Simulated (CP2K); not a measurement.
Two runs for the O K edge of formic acid monohydrate. Run A: CP2K XAS_TDP, all-electron GAPW, PBEh(45%), aug-cc-pVDZ, TDA, no relativity. Run B differs in one setting.

First lines with a strength over 0.0015. A:

| atom | energy (eV) | states | strength, one atom |
| --- | --- | --- | --- |
| O1 (bonded to C and H, gives 1 H bond) | 530.20 | 1 | 0.0201 |
|  | 532.38 | 1 | 0.0074 |
|  | 533.17 | 1 | 0.0023 |
|  | 534.18 | 1 | 0.0070 |
|  | 534.79 | 1 | 0.0235 |
| O3 (bonded to C, takes 1 H bond) | 527.56 | 1 | 0.0387 |
|  | 531.38 | 1 | 0.0020 |
|  | 532.61 | 1 | 0.0018 |
|  | 532.92 | 1 | 0.0020 |
|  | 533.50 | 1 | 0.0044 |
| O4 (bonded to 2 H, gives 1 H bond, takes 1) | 530.18 | 1 | 0.0141 |
|  | 532.09 | 1 | 0.0258 |
|  | 532.55 | 1 | 0.0076 |
|  | 533.39 | 1 | 0.0116 |
|  | 533.95 | 1 | 0.0039 |

B:

| atom | energy (eV) | states | strength, one atom |
| --- | --- | --- | --- |
| O1 (bonded to C and H, gives 1 H bond) | 521.65 | 1 | 0.0163 |
|  | 523.24 | 1 | 0.0027 |
|  | 526.01 | 1 | 0.0036 |
|  | 526.29 | 1 | 0.0161 |
|  | 526.94 | 1 | 0.0032 |
| O3 (bonded to C, takes 1 H bond) | 519.78 | 1 | 0.0321 |
|  | 522.05 | 1 | 0.0016 |
|  | 524.27 | 1 | 0.0026 |
|  | 525.40 | 1 | 0.0024 |
|  | 525.83 | 1 | 0.0016 |
| O4 (bonded to 2 H, gives 1 H bond, takes 1) | 521.71 | 1 | 0.0076 |
|  | 523.37 | 1 | 0.0030 |
|  | 523.47 | 1 | 0.0099 |
|  | 523.72 | 1 | 0.0036 |
|  | 524.38 | 1 | 0.0051 |

**Question.** Which was it: the functional, the basis, GW2X switched on, scalar relativity switched on?

The functional (functional from PBEh(45%) to PBE0; the lines alone don't name the new value). A functional moves all lines by electronvolts and changes their spacings and strengths. Against PBEh(45%) in aug-cc-pVDZ, the leading lines move by -8.55 eV (O1, to 521.65), -7.78 eV (O3, to 519.78) and -8.47 eV (O4, to 521.71); the strength of O1's goes from 0.0201 to 0.0163. The next line of O1 over the strength cut lies 1.59 eV higher, against 2.18.

Measured cost of the runs behind these results (CP2K, core-level spectrum, CH4O3, 8 atoms, basis aug-cc-pVDZ), all on 2 threads of Arm Neoverse V1, shared host:

| level | wall time |
| --- | --- |
| PBEh(45%), all-electron | 71 s |
| PBE0, all-electron | 64 s |

[Hosts, paths, dates, database ids (printed as entryN), source tags and the programs' standing remarks are cut or masked in the printed files.]
